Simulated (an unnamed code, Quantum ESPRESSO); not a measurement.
# 2H-WSSe, 1 layer: the energy at a withheld member of a series

**Set-up.** Quantum ESPRESSO 7.5, PBE, GBRV ultrasoft. Cell and atoms are first relaxed; each strained cell is then held and the atoms relax in it. A periodic run with 15 Å of vacuum in the starting cell and a dipole correction gives the vacuum levels, and bands follow along a path. The series steps biaxial strain. Energies count from the lowest.

```
biaxial strain  energy (eV)
          -4 %       0.1636
          -3 %       0.0909
          -1 %       0.0105
           0 %       0.0000
           1 %       0.0077
           2 %       0.0324
           3 %       0.0733
           4 %       0.1293
```

**Question.** What is the energy at −2 %?

**Worked estimate.** The rows at -3 % and -1 % give a slope of (0.0105 − (0.0909))/(−1 − (−3)) = −0.0402, so a straight line gives 0.0507 eV. A parabola through these and the row at -4 % gives 0.0399 eV.

**The withheld run.** 0.0404 eV. The line misses by +0.0103 and the parabola by −0.0005 eV. The parabola does better.

**Limits.** Semilocal gaps are too small; the 1×1 cell can't ripple over many cells under compression as a free sheet would. No spin-orbit coupling.

Wall times in the study that this comes from, which may hold more runs than are used here (PBE, WSeS, 3 atoms), all on 4 MPI ranks of Arm Neoverse V1, shared host:

| program | run | k-mesh | cutoff | runs | wall time |
| --- | --- | --- | --- | --- | --- |
| Quantum ESPRESSO's pw.x | relaxation of atoms | 12×12×1 | 50 Ry | 9 | 26 s to 1.8 min each |
| Quantum ESPRESSO's pw.x | SCF | 12×12×1 | 40 Ry | 9 | 36 to 44 s each |
| Quantum ESPRESSO's pp.x | post-processing | – | – | 9 | 1.2 s each |
| Quantum ESPRESSO's pw.x | bands at fixed density | – | 40 Ry | 9 | 19 to 22 s each |

Each time is that of one step. Some steps read the files of earlier runs, which need not all be listed here.

[Logs are printed without paths, hosts, clocks, repeated set-up lines and the standing remarks that a program may print on its own settings, such as how far it seeks lower states.]
